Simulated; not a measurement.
# linear Pd chain: one bond drawn out

Wanted: the passage from contact to tunnelling in a linear Pd chain.

Calculated with an electronic-structure code; DFT RPBE, plane waves, PAW; relaxation of a chain's period, in the first sound run; inputs show where later runs differ.

## 1. Set-up

The cell holds 1 atom: 1 Pd. Cell: a = 7.500 Å, b = 7.500 Å, c = 2.585 Å, α = 90.0°, β = 90.0°, γ = 90.0°. Vacuum lies along a and b. The structure's axis is c.

## 2. The relaxed wire

Band widths follow the bond lengths, so the chain is relaxed first. The atoms and the third cell vector are free; the box across stays fixed as vacuum. Moments are seeded so that a magnetic state can form if it lies lower. A Fermi-Dirac smearing is set since the result may be a metal. The pressure printed is a third of the stress's trace over the whole box, vacuum included; only the stress along the axis is relaxed.

Contents of input.yaml:

```yaml
crystal:
  lattice:
    - [7.5, 0.0, 0.0]
    - [0.0, 7.5, 0.0]
    - [0.0, 0.0, 2.5854]
  atoms:
    - { symbol: Pd, position: [0.5, 0.5, 0.0], spin: 0.6 }
magnetization:
  spin_polarized: true
kpoints:
  mp_grid: { grid: [1, 1, 31] }
scf:
  occupations: { method: fermi_dirac, width: 0.05 }
hamiltonian:
  xc: rpbe
relax:
  cell: { fix: [a, b, alpha, beta, gamma] }
  max_steps: 60
```

Command:

```
dft run input.yaml --threads 4 --pin off --max-ram 8192MiB --backend cpu --events-out ev --progress --plain --runs-dir out
```

Numbers of over 12 decimals in the logs are rounded to 6 here.

What it wrote:

```text
Engine: dft, aarch64-unknown-linux-gnu
Pseudopotentials: kind: paw
Pseudopotential: Pd, paw, valence charge 18, recommended cutoff 420 eV (normal), Pd.paw
Functional definition: RPBE
  parameter kappa = 0.804
  parameter beta = 0.066725
  exchange = rpbe_x(kappa = kappa, mu = beta*pi^2/3)
  correlation = pbe_c(beta = beta)
Crystal: 1 atoms, lattice volume = 145.429 Å³
Basis set: ecut = 420 eV, 2857 PW (Γ), exchange–correlation on 108×108×36 points (8 copies of the dense FFT grid, shifted against one another)
Bands: 14, of which v1, the nominal top of the filled ones, is band 9 counted from 1 (8 counted from 0)
Symmetry: 16 space group operations
Space group: P4/mmm (ITA 123), of the structure as read, at distance tolerance 5.3e-5 Å
Magnetic group: BNS 123.339 (UNI 999), of the structure as read, at distance tolerance 5.3e-5 Å
k-points: 16 of 31
Non-local potential: Pd, projectors of the file, l = 0: 2, l = 1: 2, l = 2: 2, l = 3: 1
PAW form: soft (Blöchl's): semilocal exchange-correlation on the pseudo side does not see the compensation charge
PAW frozen core: Pd, regenerated for the run's functional, and the local potential with it (the file was generated under x = pbe(κ = 0.804, μ = 0.219515), c = pbe(β = 0.066725))
PAW one-centre angular grid: Pd, 590 points (default); XC on 64 Gauss nodes
Initial density: superposition of atomic densities (neutral atoms: chi_scale 0, normalization atom)
Starting moments: Σ|m| = 0.6 μB on 1 of 1 site
Initial wavefunctions: pseudopotential atomic-orbital guess
Functional: x = rpbe, c = pbe(β = 0.066725)
SCF iter   1: F=—  HF=-6979.241610 eV  |F-HF|=—  |Δ(HF+E_count)|=         —  Δρ=2.95e-2 (↑2.95e-2 ↓2.30e-2)  dr2=4.91e0  dr2_m=6.33e-2  M=0.390 μB ∫|m|=0.400 μB  β_m=0.30  ethr=3.10e-3  ⟨swp⟩=4.7  Hψ=2226  notcnv=0
preconditioner: auto → LDOS  [metal: Δε(μ)=0.064 eV  Ē_g=5.311 eV  σ=0.050 eV  W_gap=0.29  n_scr=20 (ndim 8)  ℏωp=9.7 eV  f_vac=0.746  D(μ)=2.54/eV (n_scr^D=12)]
spin=Collinear: LDOS preconditioning applied to the charge; magnetization (m = ρ↑ − ρ↓) channel mixes plain (no charge-response kernel on spin).
SCF iter   2: F=—  HF=-6978.674946 eV  |F-HF|=—  |Δ(HF+E_count)|=   5.67e-1  Δρ=1.55e-2 (↑1.52e-2 ↓1.55e-2)  dr2=1.65e0  dr2_m=2.42e-2  M=0.479 μB ∫|m|=0.480 μB  β_m=0.30  ethr=3.10e-3  ⟨swp⟩=2.3  Hψ=1006  notcnv=0  defer=9
SCF iter   3: F=—  HF=-6978.401628 eV  |F-HF|=—  |Δ(HF+E_count)|=   2.73e-1  Δρ=7.42e-3 (↑3.65e-3 ↓7.42e-3)  dr2=8.08e-2  dr2_m=1.68e-2  M=0.578 μB ∫|m|=0.578 μB  β_m=1.00  ethr=3.10e-3  ⟨swp⟩=2.2  Hψ=749  notcnv=0  defer=9
SCF iter   4: F=—  HF=-6978.428711 eV  |F-HF|=—  |Δ(HF+E_count)|=   2.71e-2  Δρ=2.87e-3 (↑1.38e-3 ↓2.87e-3)  dr2=1.86e-2  dr2_m=3.00e-3  M=0.654 μB ∫|m|=0.655 μB  β_m=1.00  ethr=4.49e-4  ⟨swp⟩=2.5  Hψ=978  notcnv=0  defer=9
SCF iter   5: F=—  HF=-6978.429488 eV  |F-HF|=—  |Δ(HF+E_count)|=   7.77e-4  Δρ=9.68e-4 (↑9.68e-4 ↓8.56e-4)  dr2=1.53e-3  dr2_m=1.86e-4  M=0.677 μB ∫|m|=0.678 μB  β_m=1.00  ethr=1.03e-4  ⟨swp⟩=2.7  Hψ=799  notcnv=0  defer=12
SCF iter   6: F=—  HF=-6978.436224 eV  |F-HF|=—  |Δ(HF+E_count)|=   6.74e-3  Δρ=2.91e-4 (↑2.91e-4 ↓2.07e-4)  dr2=1.10e-4  dr2_m=5.51e-5  M=0.689 μB ∫|m|=0.690 μB  β_m=0.30  ethr=8.52e-6  ⟨swp⟩=2.9  Hψ=778  notcnv=0  defer=12
Mixer restart at iter 6: flushing history
spin-set hold released at iteration 6 (site moments contracting): the magnetisation degrees of freedom join the quasi-Newton model from the next iteration; the mixer history was flushed
SCF iter   7: F=—  HF=-6978.437402 eV  |F-HF|=—  |Δ(HF+E_count)|=   1.18e-3  Δρ=2.51e-4 (↑2.51e-4 ↓2.09e-4)  dr2=2.99e-5  dr2_m=6.14e-5  M=0.692 μB ∫|m|=0.693 μB  β_m=0.65  ethr=6.12e-7  ⟨swp⟩=2.0  Hψ=607  notcnv=0  defer=12
SCF iter   8: F=—  HF=-6978.438619 eV  |F-HF|=—  |Δ(HF+E_count)|=   1.22e-3  Δρ=1.10e-4 (↑1.05e-4 ↓1.10e-4)  dr2=4.00e-6  dr2_m=1.37e-5  M=0.701 μB ∫|m|=0.702 μB  β_m=0.73  ethr=1.66e-7  ⟨swp⟩=2.0  Hψ=882  notcnv=0  defer=12
SCF iter   9: F=—  HF=-6978.438504 eV  |F-HF|=—  |Δ(HF+E_count)|=   1.15e-4  Δρ=7.90e-5 (↑2.92e-5 ↓7.90e-5)  dr2=8.05e-6  dr2_m=3.25e-6  M=0.703 μB ∫|m|=0.704 μB  β_m=0.80  ethr=2.22e-8  ⟨swp⟩=2.0  Hψ=861  notcnv=0  defer=12
SCF iter  10: F=—  HF=-6978.438505 eV  |F-HF|=—  |Δ(HF+E_count)|=   1.04e-6  Δρ=1.58e-5 (↑6.17e-6 ↓1.58e-5)  dr2=8.66e-8  dr2_m=1.43e-7  M=0.703 μB ∫|m|=0.705 μB  β_m=0.90  ethr=5.56e-10  ⟨swp⟩=3.0  Hψ=1855  notcnv=0
SCF iter  11: F=—  HF=-6978.438505 eV  |F-HF|=—  |Δ(HF+E_count)|=   9.95e-8  Δρ=6.18e-6 (↑3.11e-6 ↓6.18e-6)  dr2=6.00e-9  dr2_m=2.61e-8  M=0.704 μB ∫|m|=0.705 μB  β_m=0.95  ethr=4.81e-10  ⟨swp⟩=4.0  Hψ=1318  notcnv=0
SCF iter  12: F=—  HF=-6978.438505 eV  |F-HF|=—  |Δ(HF+E_count)|=   5.34e-8  Δρ=1.75e-6 (↑9.98e-7 ↓1.75e-6)  dr2=9.61e-9  dr2_m=8.40e-10  M=0.704 μB ∫|m|=0.705 μB  β_m=0.96  ethr=3.33e-11  ⟨swp⟩=3.9  Hψ=1216  notcnv=0
SCF iter  13: F=-6978.438505 eV  HF=-6978.438505 eV  |F-HF|=4.47e-9  |Δ(HF+E_count)|=   3.46e-9  Δρ=4.51e-7 (↑2.25e-7 ↓4.51e-7)  dr2=7.31e-10  dr2_m=7.00e-11  M=0.704 μB ∫|m|=0.705 μB  ethr=3.33e-11  ⟨swp⟩=3.0  Hψ=1125  notcnv=0
SCF 1 converged in 13 iterations: F = -6978.438505 eV  dr2 = 7.31e-10
  greatest PAW one-centre occupation: 1.000 electrons in one spin orbital (limit 2), on the Pd atom at site 0 (counted from 0), in its partial waves of l = 0
relax step   1: F+E_penalty+E_count = -6978.43850536 eV  Δ(F+E_penalty+E_count) = +0.000e0 eV  max|allowed force component| = 0.000e0 eV/Å  Δτ_max = 0.0000 Å  P = -0.514 GPa  Ω = 145.429 Å³  fix = [a, b, alpha, beta, gamma]  reactions: a -0.131, b -0.131 GPa  (13 SCF iters, dr2 threshold 1.00e-7 eV, accepted)
Crystal: 1 atoms, lattice volume = 142.294 Å³
Basis set: ecut = 420 eV, 2777 PW (Γ), exchange–correlation on 108×108×36 points (8 copies of the dense FFT grid, shifted against one another)
Initial density: handed on by an earlier stage of this run
Starting moments: Σ|m| = 0.6 μB on 1 of 1 site; this step starts from the density that it was given
Initial wavefunctions: those handed on with the density
iter 1 solved again at ethr=5.12e-5 eV; its pass at ethr=3.10e-3 eV (dr2=9.22e-3 eV) is discarded
SCF iter   1: F=—  HF=-6978.459439 eV  |F-HF|=—  |Δ(HF+E_count)|=         —  Δρ=1.58e-3 (↑6.26e-4 ↓1.58e-3)  dr2=9.06e-3  dr2_m=3.27e-4  M=0.714 μB ∫|m|=0.715 μB  β_m=0.30  ethr=5.12e-5  ⟨swp⟩=1.0  Hψ=2758  notcnv=0
preconditioner: auto → LDOS  [metal: Δε(μ)=0.110 eV  Ē_g=6.689 eV  σ=0.050 eV  W_gap=0.47  n_scr=20 (ndim 8)  ℏωp=9.8 eV  f_vac=0.725  D(μ)=1.91/eV (n_scr^D=8)]
[...]
spin=Collinear: LDOS preconditioning applied to the charge; magnetization (m = ρ↑ − ρ↓) channel mixes plain (no charge-response kernel on spin).
SCF iter   2: F=—  HF=-6978.463246 eV  |F-HF|=—  |Δ(HF+E_count)|=   1.02e-3  Δρ=6.67e-4 (↑6.67e-4 ↓6.63e-4)  dr2=3.36e-3  dr2_m=2.71e-5  M=0.692 μB ∫|m|=0.693 μB  β_m=0.49  ethr=5.27e-5  ⟨swp⟩=2.0  Hψ=583  notcnv=0
SCF iter   3: F=—  HF=-6978.462645 eV  |F-HF|=—  |Δ(HF+E_count)|=   6.00e-4  Δρ=2.28e-4 (↑2.28e-4 ↓1.19e-4)  dr2=2.65e-4  dr2_m=1.14e-5  M=0.687 μB ∫|m|=0.688 μB  β_m=0.63  ethr=1.87e-5  ⟨swp⟩=2.0  Hψ=510  notcnv=0
SCF iter   4: F=—  HF=-6978.462605 eV  |F-HF|=—  |Δ(HF+E_count)|=   4.07e-5  Δρ=8.43e-5 (↑8.43e-5 ↓8.06e-5)  dr2=1.05e-5  dr2_m=4.97e-6  M=0.682 μB ∫|m|=0.683 μB  β_m=0.81  ethr=1.47e-6  ⟨swp⟩=2.4  Hψ=719  notcnv=0
SCF iter   5: F=—  HF=-6978.462616 eV  |F-HF|=—  |Δ(HF+E_count)|=   1.08e-5  Δρ=3.32e-5 (↑3.03e-5 ↓3.32e-5)  dr2=1.43e-7  dr2_m=1.23e-6  M=0.679 μB ∫|m|=0.681 μB  β_m=0.91  ethr=5.82e-8  ⟨swp⟩=2.0  Hψ=765  notcnv=0
SCF iter   6: F=—  HF=-6978.462617 eV  |F-HF|=—  |Δ(HF+E_count)|=   1.25e-6  Δρ=1.62e-5 (↑8.98e-6 ↓1.62e-5)  dr2=2.20e-7  dr2_m=1.91e-7  M=0.678 μB ∫|m|=0.679 μB  β_m=0.95  ethr=5.56e-10  ⟨swp⟩=4.9  Hψ=1394  notcnv=0
iter 7 did not close the SCF: its close was put off for a magnetic moment that had not settled (scf_convergence_deferred on its scf_iter line)
SCF iter   7: F=-6978.462617 eV  HF=-6978.462617 eV  |F-HF|=4.02e-8  |Δ(HF+E_count)|=   8.47e-8  Δρ=2.19e-6 (↑1.25e-6 ↓2.19e-6)  dr2=9.23e-9  dr2_m=1.53e-9  M=0.677 μB ∫|m|=0.678 μB  β_m=0.98  ethr=5.56e-10  ⟨swp⟩=2.3  Hψ=1707  notcnv=0
SCF iter   8: F=-6978.462617 eV  HF=-6978.462617 eV  |F-HF|=3.13e-9  |Δ(HF+E_count)|=   2.53e-8  Δρ=8.27e-7 (↑6.62e-7 ↓8.27e-7)  dr2=1.74e-9  dr2_m=3.70e-10  M=0.677 μB ∫|m|=0.678 μB  ethr=5.13e-11  ⟨swp⟩=2.0  Hψ=1297  notcnv=0
SCF 3 converged in 8 iterations: F = -6978.462617 eV  dr2 = 1.74e-9
relax step   3: F+E_penalty+E_count = -6978.46261691 eV  Δ(F+E_penalty+E_count) = -4.722e-3 eV  max|allowed force component| = 0.000e0 eV/Å  Δτ_max = 0.0000 Å  P = -0.024 GPa  Ω = 139.206 Å³  energy of the carried Pulay correction = +5.926e-4 eV  fix = [a, b, alpha, beta, gamma]  reactions: a -0.140, b -0.140 GPa  (8 SCF iters, dr2 threshold 1.00e-7 eV, accepted)
[...]
relax step   4: F+E_penalty+E_count = -6978.46299594 eV  Δ(F+E_penalty+E_count) = -3.790e-4 eV  max|allowed force component| = 0.000e0 eV/Å  Δτ_max = 0.0000 Å  P = -0.099 GPa  Ω = 139.968 Å³  energy of the carried Pulay correction = +5.196e-4 eV  fix = [a, b, alpha, beta, gamma]  reactions: a -0.139, b -0.139 GPa  (7 SCF iters, dr2 threshold 1.00e-7 eV, accepted)
Initial wavefunctions: pseudopotential atomic-orbital guess (no wavefunctions were taken with the density)
iter 1 solved again at ethr=1.25e-7 eV; its pass at ethr=3.10e-3 eV (dr2=2.25e-5 eV) is discarded
SCF iter   1: F=—  HF=-6978.462334 eV  |F-HF|=—  |Δ(HF+E_count)|=         —  Δρ=4.54e-5 (↑4.54e-5 ↓3.64e-5)  dr2=1.63e-6  dr2_m=3.73e-8  M=0.690 μB ∫|m|=0.691 μB  β_m=0.30  ethr=1.25e-7  ⟨swp⟩=3.3  Hψ=3700  notcnv=0
preconditioner: auto → LDOS  [metal: Δε(μ)=0.108 eV  Ē_g=6.900 eV  σ=0.050 eV  W_gap=0.44  n_scr=20 (ndim 8)  ℏωp=9.9 eV  f_vac=0.723  D(μ)=1.92/eV (n_scr^D=8)]
spin=Collinear: LDOS preconditioning applied to the charge; magnetization (m = ρ↑ − ρ↓) channel mixes plain (no charge-response kernel on spin).
SCF iter   2: F=—  HF=-6978.462333 eV  |F-HF|=—  |Δ(HF+E_count)|=   3.06e-7  Δρ=3.03e-5 (↑3.03e-5 ↓2.40e-5)  dr2=6.97e-7  dr2_m=1.88e-8  M=0.690 μB ∫|m|=0.691 μB  β_m=0.53  ethr=9.05e-9  ⟨swp⟩=2.3  Hψ=711  notcnv=0
SCF iter   3: F=—  HF=-6978.462334 eV  |F-HF|=—  |Δ(HF+E_count)|=   7.63e-7  Δρ=5.97e-6 (↑5.97e-6 ↓4.42e-6)  dr2=2.03e-8  dr2_m=3.52e-9  M=0.690 μB ∫|m|=0.691 μB  β_m=0.57  ethr=3.87e-9  ⟨swp⟩=2.7  Hψ=756  notcnv=0
SCF iter   4: F=—  HF=-6978.462334 eV  |F-HF|=—  |Δ(HF+E_count)|=   2.58e-8  Δρ=1.45e-6 (↑1.41e-6 ↓1.45e-6)  dr2=1.99e-9  dr2_m=1.26e-9  M=0.690 μB ∫|m|=0.691 μB  β_m=0.79  ethr=1.13e-10  ⟨swp⟩=2.0  Hψ=713  notcnv=0
SCF iter   5: F=—  HF=-6978.462334 eV  |F-HF|=—  |Δ(HF+E_count)|=   5.45e-9  Δρ=4.51e-7 (↑4.44e-7 ↓4.51e-7)  dr2=3.05e-11  dr2_m=2.45e-10  M=0.690 μB ∫|m|=0.691 μB  β_m=0.89  ethr=1.11e-11  ⟨swp⟩=2.0  Hψ=710  notcnv=0
SCF iter   6: F=—  HF=-6978.462334 eV  |F-HF|=—  |Δ(HF+E_count)|=   2.65e-8  Δρ=1.57e-7 (↑1.28e-7 ↓1.57e-7)  dr2=1.25e-11  dr2_m=2.14e-11  M=0.690 μB ∫|m|=0.691 μB  β_m=0.95  ethr=1.00e-12  ⟨swp⟩=6.0  Hψ=1681  notcnv=0
SCF iter   7: F=-6978.462334 eV  HF=-6978.462334 eV  |F-HF|=2.31e-10  |Δ(HF+E_count)|=  8.46e-11  Δρ=4.16e-8 (↑1.70e-8 ↓4.16e-8)  dr2=3.52e-12  dr2_m=5.19e-13  M=0.690 μB ∫|m|=0.691 μB  ethr=1.00e-12  ⟨swp⟩=5.1  Hψ=1583  notcnv=0
SCF 5 converged in 7 iterations: F = -6978.462334 eV  dr2 = 3.52e-12
relax step   5: F+E_penalty+E_count = -6978.46233415 eV  Δ(F+E_penalty+E_count) = +6.618e-4 eV  max|allowed force component| = 0.000e0 eV/Å  Δτ_max = 0.0000 Å  P = -0.095 GPa  Ω = 139.968 Å³  fix = [a, b, alpha, beta, gamma]  reactions: a -0.137, b -0.137 GPa  stress off target by 1.02e-2 GPa on what of the cell is left free  SCF on the basis re-selected at this cell (its energy is not comparable with the rows above)  (7 SCF iters)
basis re-selected at this cell: Δ(F+E_penalty+E_count) = +6.618e-4 eV, ΔP = +0.004 GPa vs the last step (what re-selecting the basis moved, of the pressure what is left beyond the Pulay correction that the steps carried, after the strain that the cell walked since its last selection, with what the two solves' SCF thresholds leave and, on support functions, any second-order correction that the steps lacked; it is no measure of the basis error at this ecutwfc). This SCF's stress stands 1.02e-2 GPa from its target on what of the cell is left free (relax.cell.stress_tol is 5.00e-2 GPa) and its largest allowed force component is 0.00e0 eV/Å (relax.f_tol is 1.00e-2 eV/Å): [rest of the remark cut]
SCF converged after 7 iterations
Magnetization: 0.6896 μB (9.3448 up, 8.6552 down)
Absolute magnetization: 0.6908 μB (∫|ρ↑−ρ↓|, with the PAW one-centre terms)
Spin contamination: 0.0017 ħ² per cell (⟨S²⟩ above its minimum at these occupations)
Per-site moments (μB) at R_I (Å): [(0.588403, 1.026433)]
Free energy (F): -6978.462334 eV
Harris-Foulkes:  -6978.462334 eV  (|F-HF|=2.31e-10)
Internal energy: -6978.446194 eV  (E = F + TS)
E sigma→0 (E₀):  -6978.454264 eV
Entropy (-TS):   -0.016141 eV (-16.141 meV/atom)
Fermi energy:    -2.530373 eV
--- Per-component energies (eV) ---
  E_band       = -518.299933
  E_kinetic    = 515.154313
  E_local      = -5647.815129  (includes V_loc(G=0)·N_el)
  E_nonlocal   = 219.094317
  E_hartree    = 2467.610640
  E_xc         = -166.330893
  E_vxc        = -207.495239  (∫ρ·V_xc dr)
  E_paw        = -3760.122225  (= ΣΔE_a)
  E_vpaw       = -332.459515  (= ΣTr[D̂ρ^β])
  E_aug_tail   = 0.000207  (compensation charges beyond the density's cutoff)
  E_ewald      = -605.928582
  E_core_change = -0.108841  (= ΣΔE_core)
  E_smearing   = -0.016141  (= −TS)
  E_closure    = 0.000000  (closes the sum)
  Σ components = -6978.462334   (vs F -6978.462334, Δ=0.00e0)
--- Forces (eV/Å), atoms counted from 1 ---
  atom   1  Pd     0.00000000     0.00000000     0.00000000
  max |Σ_I F_I| component: 7.57e-29 eV/Å
--- Stress (GPa, compression-positive) ---
       -0.137277       0.000000       0.000000
        0.000000      -0.137277       0.000000
        0.000000       0.000000      -0.010195
  P = ⅓ Tr σ = -0.0949 GPa (-0.949 kbar)
--- Relaxed structure (4 steps of the walk, 4 accepted, 1 SCFs on fresh bases) ---
  F+E_penalty+E_count = -6978.46233415 eV   max|allowed force component| = 0.000e0 eV/Å   (the final SCF, on the basis selected at the relaxed cell)
  cell:  # Å, volume = 139.9681 Å³
    - [7.5, 0.0, 0.0]
    - [0.0, 7.5, 0.0]
    - [0.0, 0.0, 2.488322]
  atoms:
    - { symbol: Pd, position: [0.5, 0.5, 0.0] }
```

Wall time 6.6 s (4 threads of Arm Neoverse V2, shared host); peak memory 0.19 GiB.

Relaxation path:

```
step  energy less that of the first step (eV)  largest force component (eV/Å)  pressure (GPa)  volume (Å³)
   1                                   0.0000                          0.0000           -0.51       145.43
   2                                  -0.0194                          0.0000           -0.30       142.29
   3                                  -0.0241                          0.0000           -0.02       139.21
   4                                  -0.0245                          0.0000           -0.10       139.97
  5*                                  -0.0238                          0.0000           -0.09       139.97
```

Relaxation steps marked * repeat the geometry before them on a plane-wave basis chosen anew for their cell, so energy and pressure can jump there.

```csv
cell as run,before,after,change
c (Å),2.585,2.488,-3.8 %
```

The relaxed structure:

```cif
data_structure
_symmetry_space_group_name_H-M 'P 1'
_symmetry_Int_Tables_number 1
_cell_length_a 7.5000
_cell_length_b 7.5000
_cell_length_c 2.4883
_cell_angle_alpha 90.000
_cell_angle_beta 90.000
_cell_angle_gamma 90.000
_cell_volume 139.97
loop_
_atom_site_label
_atom_site_type_symbol
_atom_site_fract_x
_atom_site_fract_y
_atom_site_fract_z
_atom_site_occupancy
Pd1 Pd 0.50000 0.50000 0.00000 1
```

Numbers from this step:

```yaml
energy_at_zero_smearing: -6978.4543 eV
total_moment: 0.6896 μB
absolute_moment: 0.6908 μB
cell_length_along_the_wire: 2.488 Å
```

Site moment by atom:

```
atom  site moment (μB)
 Pd1             0.588
```

The cell's length comes to 2.488 Å with an absolute moment of 0.69 μB a cell.

(Part 1 of 4 ends here.)

[Logs are printed without paths, hosts, clocks, repeated set-up lines and the standing remarks that a program may print on its own settings, such as how far it seeks lower states.]

[Hosts, paths, dates, database ids (printed as entryN), source tags and the programs' standing remarks are cut or masked in the printed files.]
